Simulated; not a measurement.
**The MXene Zr3N2 with F ends: bands and core levels**

What would XPS and angle-resolved spectra of the MXene Zr3N2 with F ends look like?

Method: DFT, PBE, plane-wave PAW, default files, scalar-relativistic.

### 1. Starting point

The cell holds 7 atoms: 2 F, 3 Zr and 2 N. Cell: a = 3.300 Å, b = 3.300 Å, c = 22.300 Å, α = 90.0°, β = 90.0°, γ = 120.0°. It derives from Zr3N2. How the cell was made: MXene sheet; termination: F; lattice typed at the start. Regions: L1, 1 atom (1 F); L2, 1 atom (1 Zr); L3, 1 atom (1 N); in, 2 atoms (1 Zr and 1 N); rest, 2 atoms (1 Zr and 1 F). Vacuum lies along c.

### 2. Relaxing the atoms

The cut or typed positions aren't at rest, and spectra shift with geometry, so the relaxation comes first.

The input, input.yaml:

```yaml
crystal:
  lattice:
    - [3.3, 0.0, 0.0]
    - [-1.65, 2.8578838325, 0.0]
    - [0.0, 0.0, 22.3]
  atoms:
    - { symbol: F, position: [0.666666667, 0.333333333, 0.66367713] }
    - { symbol: Zr, position: [0.333333333, 0.666666667, 0.607623318] }
    - { symbol: "N", position: [0.0, 0.0, 0.553811659] }
    - { symbol: Zr, position: [0.666666667, 0.333333333, 0.5] }
    - { symbol: "N", position: [0.333333333, 0.666666667, 0.446188341] }
    - { symbol: Zr, position: [0.0, 0.0, 0.392376682] }
    - { symbol: F, position: [0.666666667, 0.333333333, 0.33632287] }
kpoints:
  mp_grid: { grid: [12, 12, 1] }
scf:
  occupations: { method: fermi_dirac, width: 0.05 }
  n_extra_bands: 8
hamiltonian:
  xc: pbe
  pseudopotentials: { kind: paw }
output:
  forces: true
  write_potential: true
  volumetric_format: []
relax:
  f_tol: 0.03
  max_steps: 45
  cell: { fix: [c, alpha, beta] }
```

Run with:

```sh
> dft run input.yaml --threads 4 --pin off --max-ram 6144MiB --backend cpu --events-out ev --progress --plain --runs-dir out
```

Numbers of over 12 decimals in the logs are rounded to 6 here.

Output:

```text
scf.n_extra_bands = 8 over 30 filled bands (N_el = 60.0): the run solves 38 bands
Engine: dft, aarch64-unknown-linux-gnu
Pseudopotentials: kind: paw
Pseudopotential: F, paw, valence charge 7, recommended cutoff 420 eV (normal), F.paw
Pseudopotential: Zr, paw, valence charge 12, recommended cutoff 420 eV (normal), Zr.paw
Pseudopotential: N, paw, valence charge 5, recommended cutoff 420 eV (normal), N.paw
Functional definition: PBE
  parameter kappa = 0.804
  parameter beta = 0.066725
  exchange = pbe_x(kappa = kappa, mu = beta*pi^2/3)
  correlation = pbe_c(beta = beta)
Crystal: 7 atoms, lattice volume = 210.312 Å³
Basis set: ecut = 420 eV, 4191 PW (Γ), exchange–correlation on 48×48×300 points (8 copies of the dense FFT grid, shifted against one another)
Bands: 38, of which v1, the nominal top of the filled ones, is band 30 counted from 1 (29 counted from 0)
Symmetry: 12 space group operations
Space group: P-3m1 (ITA 164), of the structure as read, at distance tolerance 5.9e-5 Å
k-points: 19 of 144
Non-local potential: F, projectors of the file, l = 0: 2, l = 1: 2, l = 2: 1
Non-local potential: Zr, projectors of the file, l = 0: 3, l = 1: 2, l = 2: 2, l = 3: 2
Non-local potential: N, projectors of the file, l = 0: 2, l = 1: 2, l = 2: 1
PAW form: soft (Blöchl's): semilocal exchange-correlation on the pseudo side does not see the compensation charge
PAW one-centre angular grid: F, 110 points (default); XC on 64 Gauss nodes
PAW one-centre angular grid: Zr, 590 points (default); XC on 64 Gauss nodes
PAW one-centre angular grid: N, 110 points (default); XC on 64 Gauss nodes
Initial density: superposition of atomic densities (neutral atoms: chi_scale 0, normalization atom), corrected by the library's trained network
Initial wavefunctions: pseudopotential atomic-orbital guess
Functional: x = pbe(κ = 0.804, μ = 0.219515), c = pbe(β = 0.066725)
SCF iter   1: F=—  HF=-14945.864141 eV  |F-HF|=—  |Δ(HF+E_count)|=         —  Δρ=3.86e-3  dr2=9.87e-2  ethr=1.77e-3  ⟨swp⟩=7.8  Hψ=3399  notcnv=0  defer=4
preconditioner: auto → LDOS  [metal: Δε(μ)=0.045 eV  Ē_g=17.596 eV  σ=0.050 eV  W_gap=0.22  n_scr=20 (ndim 8)  ℏωp=18.8 eV  f_vac=0.579  D(μ)=3.50/eV (n_scr^D=12)  β→1.0]
SCF iter   2: F=—  HF=-14945.857233 eV  |F-HF|=—  |Δ(HF+E_count)|=   6.91e-3  Δρ=2.37e-3  dr2=7.15e-3  ethr=1.64e-4  ⟨swp⟩=2.5  Hψ=1283  notcnv=0  defer=25
SCF iter   3: F=—  HF=-14945.856063 eV  |F-HF|=—  |Δ(HF+E_count)|=   1.17e-3  Δρ=8.36e-4  dr2=1.72e-3  ethr=1.19e-5  ⟨swp⟩=2.0  Hψ=1317  notcnv=0  defer=25
SCF iter   4: F=—  HF=-14945.855747 eV  |F-HF|=—  |Δ(HF+E_count)|=   3.16e-4  Δρ=1.49e-4  dr2=1.42e-4  ethr=2.86e-6  ⟨swp⟩=2.1  Hψ=1023  notcnv=0  defer=25
SCF iter   5: F=—  HF=-14945.855747 eV  |F-HF|=—  |Δ(HF+E_count)|=   4.53e-7  Δρ=3.96e-5  dr2=8.21e-6  ethr=2.36e-7  ⟨swp⟩=2.5  Hψ=1151  notcnv=0  defer=25
SCF iter   6: F=—  HF=-14945.855444 eV  |F-HF|=—  |Δ(HF+E_count)|=   3.03e-4  Δρ=9.91e-6  dr2=3.08e-7  ethr=1.37e-8  ⟨swp⟩=2.1  Hψ=1051  notcnv=0  defer=25
SCF iter   7: F=-14945.855444 eV  HF=-14945.855444 eV  |F-HF|=7.41e-8  |Δ(HF+E_count)|=   9.90e-8  Δρ=3.04e-6  dr2=2.12e-8  ethr=1.67e-10  ⟨swp⟩=11.1  Hψ=5835  notcnv=0
SCF 1 converged in 7 iterations: F = -14945.855444 eV  dr2 = 2.12e-8
  greatest PAW one-centre occupation: 0.996 electrons in one spin orbital (limit 2), on the Zr atom at site 5 (counted from 0), in its partial waves of l = 0
relax step   1: F+E_penalty+E_count = -14945.85544374 eV  Δ(F+E_penalty+E_count) = +0.000e0 eV  max|allowed force component| = 1.490e0 eV/Å  Δτ_max = 0.0000 Å  P = +2.378 GPa  Ω = 210.312 Å³  fix = [c, alpha, beta]  reactions: c +5.763 GPa  (7 SCF iters, dr2 threshold 1.00e-7 eV, accepted)
Crystal: 7 atoms, lattice volume = 206.785 Å³
Basis set: ecut = 420 eV, 4107 PW (Γ), exchange–correlation on 48×48×300 points (8 copies of the dense FFT grid, shifted against one another)
Initial density: handed on by an earlier stage of this run
Initial wavefunctions: those handed on with the density
iter 1 solved again at ethr=2.46e-3 eV; its pass at ethr=3.10e-3 eV (dr2=1.48e0 eV) is discarded
SCF iter   1: F=—  HF=-14946.410104 eV  |F-HF|=—  |Δ(HF+E_count)|=         —  Δρ=1.42e-2  dr2=1.49e0  ethr=2.46e-3  ⟨swp⟩=1.1  Hψ=4063  notcnv=0
preconditioner: auto → LDOS  [metal: Δε(μ)=0.046 eV  Ē_g=9.108 eV  σ=0.050 eV  W_gap=0.22  n_scr=20 (ndim 8)  ℏωp=14.6 eV  f_vac=0.560  D(μ)=1.83/eV (n_scr^D=8)  β→1.0]
SCF iter   2: F=—  HF=-14946.331688 eV  |F-HF|=—  |Δ(HF+E_count)|=   7.84e-2  Δρ=9.71e-3  dr2=1.00e0  ethr=2.46e-3  ⟨swp⟩=3.7  Hψ=1809  notcnv=0  defer=19
SCF iter   3: F=—  HF=-14946.211555 eV  |F-HF|=—  |Δ(HF+E_count)|=   1.20e-1  Δρ=1.69e-3  dr2=5.31e-3  ethr=1.67e-3  ⟨swp⟩=3.0  Hψ=1051  notcnv=0  defer=26
SCF iter   4: F=—  HF=-14946.209903 eV  |F-HF|=—  |Δ(HF+E_count)|=   1.65e-3  Δρ=4.30e-4  dr2=2.87e-4  ethr=8.86e-6  ⟨swp⟩=2.7  Hψ=1405  notcnv=0  defer=28
SCF iter   5: F=—  HF=-14946.209943 eV  |F-HF|=—  |Δ(HF+E_count)|=   3.98e-5  Δρ=1.37e-4  dr2=3.36e-5  ethr=4.78e-7  ⟨swp⟩=2.8  Hψ=1305  notcnv=0  defer=28
SCF iter   6: F=—  HF=-14946.209945 eV  |F-HF|=—  |Δ(HF+E_count)|=   2.02e-6  Δρ=3.65e-5  dr2=2.10e-6  ethr=5.59e-8  ⟨swp⟩=2.0  Hψ=1021  notcnv=0  defer=28
SCF iter   7: F=-14946.209947 eV  HF=-14946.209947 eV  |F-HF|=2.11e-7  |Δ(HF+E_count)|=   2.13e-6  Δρ=1.21e-5  dr2=1.81e-7  ethr=1.17e-9  ⟨swp⟩=11.9  Hψ=6023  notcnv=0
SCF 2 converged in 7 iterations: F = -14946.209947 eV  dr2 = 1.81e-7
relax step   2: F+E_penalty+E_count = -14946.20994749 eV  Δ(F+E_penalty+E_count) = -3.545e-1 eV  max|allowed force component| = 1.942e-1 eV/Å  Δτ_max = 0.1988 Å  P = -0.208 GPa  Ω = 206.785 Å³  energy of the carried Pulay correction = +4.417e-3 eV  fix = [c, alpha, beta]  reactions: c +0.714 GPa  (7 SCF iters, dr2 threshold 7.00e-7 eV, accepted)
Crystal: 7 atoms, lattice volume = 204.264 Å³
Basis set: ecut = 420 eV, 4059 PW (Γ), exchange–correlation on 48×48×300 points (8 copies of the dense FFT grid, shifted against one another)
iter 1 solved again at ethr=8.19e-5 eV; its pass at ethr=3.10e-3 eV (dr2=4.91e-2 eV) is discarded
SCF iter   1: F=—  HF=-14946.234737 eV  |F-HF|=—  |Δ(HF+E_count)|=         —  Δρ=3.00e-3  dr2=4.88e-2  ethr=8.19e-5  ⟨swp⟩=2.3  Hψ=4098  notcnv=0
preconditioner: auto → LDOS  [insulator: Δε(μ)=0.229 eV  Ē_g=9.104 eV  σ=0.050 eV  W_gap=0.56  n_scr=14 (ndim 8)  ℏωp=14.7 eV  f_vac=0.559  D(μ)=1.84/eV (n_scr^D=8)  ε∞_Penn≈3.6  β→1.0]
SCF iter   2: F=—  HF=-14946.231354 eV  |F-HF|=—  |Δ(HF+E_count)|=   3.38e-3  Δρ=1.94e-3  dr2=2.39e-2  ethr=8.13e-5  ⟨swp⟩=2.7  Hψ=1200  notcnv=0
[...]
SCF 3 converged in 6 iterations: F = -14946.227776 eV  dr2 = 4.47e-8
relax step   3: F+E_penalty+E_count = -14946.22777601 eV  Δ(F+E_penalty+E_count) = -1.783e-2 eV  max|allowed force component| = 5.155e-2 eV/Å  Δτ_max = 0.0485 Å  P = -0.035 GPa  Ω = 204.264 Å³  energy of the carried Pulay correction = +7.620e-3 eV  fix = [c, alpha, beta]  reactions: c +0.127 GPa  (6 SCF iters, dr2 threshold 7.00e-7 eV, accepted)
[...]
relax step   4: F+E_penalty+E_count = -14946.22907204 eV  Δ(F+E_penalty+E_count) = -1.296e-3 eV  max|allowed force component| = 5.239e-2 eV/Å  Δτ_max = 0.0071 Å  P = +0.013 GPa  Ω = 203.756 Å³  energy of the carried Pulay correction = +8.270e-3 eV  fix = [c, alpha, beta]  reactions: c +0.084 GPa  (5 SCF iters, dr2 threshold 1.66e-7 eV, accepted)
[...]
relax step   5: F+E_penalty+E_count = -14946.22963830 eV  Δ(F+E_penalty+E_count) = -5.663e-4 eV  max|allowed force component| = 2.919e-2 eV/Å  Δτ_max = 0.0085 Å  P = -0.113 GPa  Ω = 203.609 Å³  energy of the carried Pulay correction = +8.459e-3 eV  fix = [c, alpha, beta]  reactions: c -0.063 GPa  (5 SCF iters, dr2 threshold 1.72e-7 eV, accepted)
[...]
relax step   6: F+E_penalty+E_count = -14946.23054015 eV  Δ(F+E_penalty+E_count) = -9.018e-4 eV  max|allowed force component| = 2.399e-3 eV/Å  Δτ_max = 0.0037 Å  P = +0.016 GPa  Ω = 203.100 Å³  energy of the carried Pulay correction = +9.112e-3 eV  fix = [c, alpha, beta]  reactions: c +0.019 GPa  (5 SCF iters, dr2 threshold 4.76e-8 eV, accepted)
[...]
relax step   7: F+E_penalty+E_count = -14946.22334775 eV  Δ(F+E_penalty+E_count) = +7.192e-3 eV  max|allowed force component| = 3.213e-3 eV/Å  Δτ_max = 0.0000 Å  P = -0.050 GPa  Ω = 203.100 Å³  fix = [c, alpha, beta]  reactions: c -0.018 GPa  stress off target by 6.59e-2 GPa on what of the cell is left free  SCF on the basis re-selected at this cell (its energy is not comparable with the rows above)  (6 SCF iters)
[...]
relax step   8: F+E_penalty+E_count = -14946.22365697 eV  Δ(F+E_penalty+E_count) = -3.092e-4 eV  max|allowed force component| = 2.671e-4 eV/Å  Δτ_max = 0.0016 Å  P = -0.001 GPa  Ω = 202.894 Å³  energy of the carried Pulay correction = +2.678e-4 eV  fix = [c, alpha, beta]  reactions: c +0.001 GPa  (5 SCF iters, dr2 threshold 1.09e-8 eV, accepted)
iter 1 solved again at ethr=3.64e-7 eV; its pass at ethr=3.10e-3 eV (dr2=2.19e-4 eV) is discarded
SCF iter   1: F=—  HF=-14946.223578 eV  |F-HF|=—  |Δ(HF+E_count)|=         —  Δρ=6.84e-6  dr2=2.00e-8  ethr=3.64e-7  ⟨swp⟩=4.1  Hψ=5595  notcnv=0
eigensolver tolerance schedule: the retry pair's looser diagonalisation over-reported the residual by 10940.67 of it (diagonalisation noise at an unbounded share of the residual, at the tolerance the schedule requests for it); recorded, not acted on — ethr = c·dr2/N_el stays at c = 1.0e-1
preconditioner: auto → LDOS  [metal: Δε(μ)=0.064 eV  Ē_g=9.084 eV  σ=0.050 eV  W_gap=0.28  n_scr=14 (ndim 8)  ℏωp=14.7 eV  f_vac=0.558  D(μ)=1.68/eV (n_scr^D=8)  β→1.0]
SCF iter   2: F=—  HF=-14946.223353 eV  |F-HF|=—  |Δ(HF+E_count)|=   2.25e-4  Δρ=5.50e-6  dr2=3.61e-8  ethr=3.33e-11  ⟨swp⟩=4.1  Hψ=2174  notcnv=0
SCF iter   3: F=—  HF=-14946.223353 eV  |F-HF|=—  |Δ(HF+E_count)|=   4.30e-9  Δρ=7.07e-7  dr2=6.18e-10  ethr=3.33e-11  ⟨swp⟩=2.0  Hψ=1063  notcnv=0
SCF iter   4: F=—  HF=-14946.223353 eV  |F-HF|=—  |Δ(HF+E_count)|=   1.79e-9  Δρ=2.29e-7  dr2=7.41e-11  ethr=1.03e-12  ⟨swp⟩=2.6  Hψ=1437  notcnv=0
SCF iter   5: F=-14946.223353 eV  HF=-14946.223353 eV  |F-HF|=3.64e-12  |Δ(HF+E_count)|=  2.55e-11  Δρ=4.34e-8  dr2=5.23e-12  ethr=1.00e-12  ⟨swp⟩=9.8  Hψ=4258  notcnv=0
SCF 9 converged in 5 iterations: F = -14946.223353 eV  dr2 = 5.23e-12
relax step   9: F+E_penalty+E_count = -14946.22335303 eV  Δ(F+E_penalty+E_count) = +3.039e-4 eV  max|allowed force component| = 2.339e-4 eV/Å  Δτ_max = 0.0000 Å  P = -0.002 GPa  Ω = 202.894 Å³  fix = [c, alpha, beta]  reactions: c +0.001 GPa  stress off target by 3.49e-3 GPa on what of the cell is left free  SCF on the basis re-selected at this cell (its energy is not comparable with the rows above)  (5 SCF iters)
basis re-selected at this cell: Δ(F+E_penalty+E_count) = +3.039e-4 eV, ΔP = -0.002 GPa vs the last step (what re-selecting the basis moved, of the pressure what is left beyond the Pulay correction that the steps carried, after the strain that the cell walked since its last selection, with what the two solves' SCF thresholds leave and, on support functions, any second-order correction that the steps lacked; it is no m [...]
WARN: The output density's exchange-correlation potential varies sharply where the density is thin. Do not read a vacuum level from v_tot or v_xc, or from such a field of the output density. On a cell that repeats whose density bears no net charge and no dipole along the vacuum's axis use v_es (v_loc + v_h of the components); under efield.dipole_correction with no amplitude use v_es + v_field, which holds any externa [...]
SCF converged after 5 iterations
Free energy (F): -14946.223353 eV
Harris-Foulkes:  -14946.223353 eV  (|F-HF|=3.64e-12)
Internal energy: -14946.208778 eV  (E = F + TS)
E sigma→0 (E₀):  -14946.216065 eV
Entropy (-TS):   -0.014575 eV (-2.082 meV/atom)
Fermi energy:    4.594243 eV
--- Per-component energies (eV) ---
  E_band       = -856.894579
  E_kinetic    = 1683.629383
  E_local      = -50602.026930  (includes V_loc(G=0)·N_el)
  E_nonlocal   = 473.518606
  E_hartree    = 24467.274255
  E_xc         = -770.403256
  E_vxc        = -937.849675  (∫ρ·V_xc dr)
  E_paw        = -9515.807127  (= ΣΔE_a)
  E_vpaw       = -408.718760  (= ΣTr[D̂ρ^β])
  E_aug_tail   = 0.004376  (compensation charges beyond the density's cutoff)
  E_ewald      = 19317.601917
  E_smearing   = -0.014575  (= −TS)
  E_closure    = -0.000000  (closes the sum)
  Σ components = -14946.223353   (vs F -14946.223353, Δ=0.00e0)
--- Forces (eV/Å), atoms counted from 1 ---
  atom   1  F      0.00000000     0.00000000     0.00023386
  atom   2  Zr    -0.00000000    -0.00000000     0.00022594
  atom   3  N      0.00000000     0.00000000    -0.00013373
  atom   4  Zr     0.00000000     0.00000000     0.00000000
  atom   5  N     -0.00000000    -0.00000000     0.00013373
  atom   6  Zr     0.00000000     0.00000000    -0.00022594
  atom   7  F     -0.00000000    -0.00000000    -0.00023386
  max |Σ_I F_I| component: 1.04e-17 eV/Å
--- Stress (GPa, compression-positive) ---
       -0.003492       0.000000       0.000000
        0.000000      -0.003492       0.000000
        0.000000       0.000000       0.000802
  P = ⅓ Tr σ = -0.0021 GPa (-0.021 kbar)
--- Band table (eV; the first three rows and the last of 19) ---
  k-point 0: bands = [... 26 lower, 0.2543, 0.2543, 4.1118, 4.1273, 4.1273, 5.1982, 5.2958, 5.2958, ... 4 higher]
  k-point 1: bands = [... 26 lower, 0.0293, 0.2008, 3.7692, 4.1831, 4.2829, 5.0645, 5.3750, 5.3848, ... 4 higher]
  k-point 2: bands = [... 26 lower, -0.2233, 0.0946, 3.0828, 4.3143, 4.7298, 4.8835, 5.3675, 5.6769, ... 4 higher]
  k-point 18: bands = [... 26 lower, -0.6566, -0.6566, 4.6579, 4.6579, 4.8629, 5.5086, 5.7427, 5.7427, ... 4 higher]
--- Relaxed structure (7 steps of the walk, 7 accepted, 2 SCFs on fresh bases) ---
  F+E_penalty+E_count = -14946.22335303 eV   max|allowed force component| = 2.339e-4 eV/Å   (the final SCF, on the basis selected at the relaxed cell)
  cell:  # Å, volume = 202.8935 Å³
    - [3.241279, 0.0, 0]
    - [-1.620639, 2.807030, 0]
    - [0, 0, 22.3]
  atoms:
    - { symbol: F, position: [0.666667, 0.333333, 0.675655] }
    - { symbol: Zr, position: [0.333333, 0.666667, 0.614637] }
    - { symbol: N, position: [1.561687026786867e-17, -2.907726968487035e-17, 0.560875] }
    - { symbol: Zr, position: [0.666667, 0.333333, 0.5] }
    - { symbol: N, position: [0.333333, 0.666667, 0.439125] }
    - { symbol: Zr, position: [8.576104200747147e-18, -2.9077269684870345e-17, 0.385363] }
    - { symbol: F, position: [0.666667, 0.333333, 0.324345] }
```

It took 18 s on 4 threads of Arm Neoverse V2, shared host; peak memory 0.65 GiB; 68 s of CPU time.

Relaxation path:

| step | energy less that of the first step (eV) | largest force component (eV/Å) | pressure (GPa) | volume (Å³) |
| --- | --- | --- | --- | --- |
| 1 | 0.0000 | 1.4896 | 2.38 | 210.31 |
| 2 | -0.3545 | 0.1942 | -0.21 | 206.78 |
| 3 | -0.3723 | 0.0515 | -0.04 | 204.26 |
| 4 | -0.3736 | 0.0524 | 0.01 | 203.76 |
| 5 | -0.3742 | 0.0292 | -0.11 | 203.61 |
| 6 | -0.3751 | 0.0024 | 0.02 | 203.10 |
| 7* | -0.3679 | 0.0032 | -0.05 | 203.10 |
| 8 | -0.3682 | 0.0003 | 0.00 | 202.89 |
| 9* | -0.3679 | 0.0002 | 0.00 | 202.89 |

Relaxation steps marked * repeat the geometry before them on a plane-wave basis chosen anew for their cell, so energy and pressure can jump there.

Forces are held to the 12 operations that the run works with; a distortion that breaks them can't arise in this run.

| cell as run | before | after | change |
| --- | --- | --- | --- |
| a (Å) | 3.300 | 3.241 | -1.8 % |
| b (Å) | 3.300 | 3.241 | -1.8 % |

The atoms that moved most (Å, along periodic axes as changes of fractional coordinates times the final cell, across vacuum about the mean position):

| atom | dx | dy | dz | length |
| --- | --- | --- | --- | --- |
| F7 | 0.000 | 0.000 | -0.267 | 0.267 |
| F1 | 0.000 | 0.000 | 0.267 | 0.267 |
| N5 | 0.000 | 0.000 | -0.158 | 0.158 |
| N3 | 0.000 | 0.000 | 0.158 | 0.158 |
| Zr6 | 0.000 | 0.000 | -0.156 | 0.156 |
| Zr2 | 0.000 | 0.000 | 0.156 | 0.156 |

Final coordinates:

```cif
data_structure
_symmetry_space_group_name_H-M 'P 1'
_symmetry_Int_Tables_number 1
_cell_length_a 3.2413
_cell_length_b 3.2413
_cell_length_c 22.3000
_cell_angle_alpha 90.000
_cell_angle_beta 90.000
_cell_angle_gamma 120.000
_cell_volume 202.89
loop_
_atom_site_label
_atom_site_type_symbol
_atom_site_fract_x
_atom_site_fract_y
_atom_site_fract_z
_atom_site_occupancy
F1 F 0.66667 0.33333 0.67565 1
Zr2 Zr 0.33333 0.66667 0.61464 1
N3 N 0.00000 0.00000 0.56088 1
Zr4 Zr 0.66667 0.33333 0.50000 1
N5 N 0.33333 0.66667 0.43912 1
Zr6 Zr 0.00000 0.00000 0.38536 1
F7 F 0.66667 0.33333 0.32435 1
```

This step gave:

| Item | Value |
| --- | --- |
| free energy | -14946.2234 eV |
| energy at zero smearing | -14946.2161 eV |
| smearing term TS | 0.01458 eV |
| Fermi energy | 4.594 eV |
| symmetry operations | 12 |
| pressure | -0.002060 GPa |
| work function, upper face | 3.605 eV |
| work function, lower face | 3.605 eV |

The relaxation ends with a largest force component of 2.3e-4 eV/Å.

(Part 1 of 4 ends here.)

[Logs are printed without paths, hosts, clocks, repeated set-up lines and the standing remarks that a program may print on its own settings, such as how far it seeks lower states.]

[Hosts, paths, dates, database ids (printed as entryN), source tags and the programs' standing remarks are cut or masked in the printed files.]

[Maps of the electrostatic potential energy from the program leave out the sawtooth potential of an applied field or a dipole correction, so their vacuum need not be flat; work functions include it.]
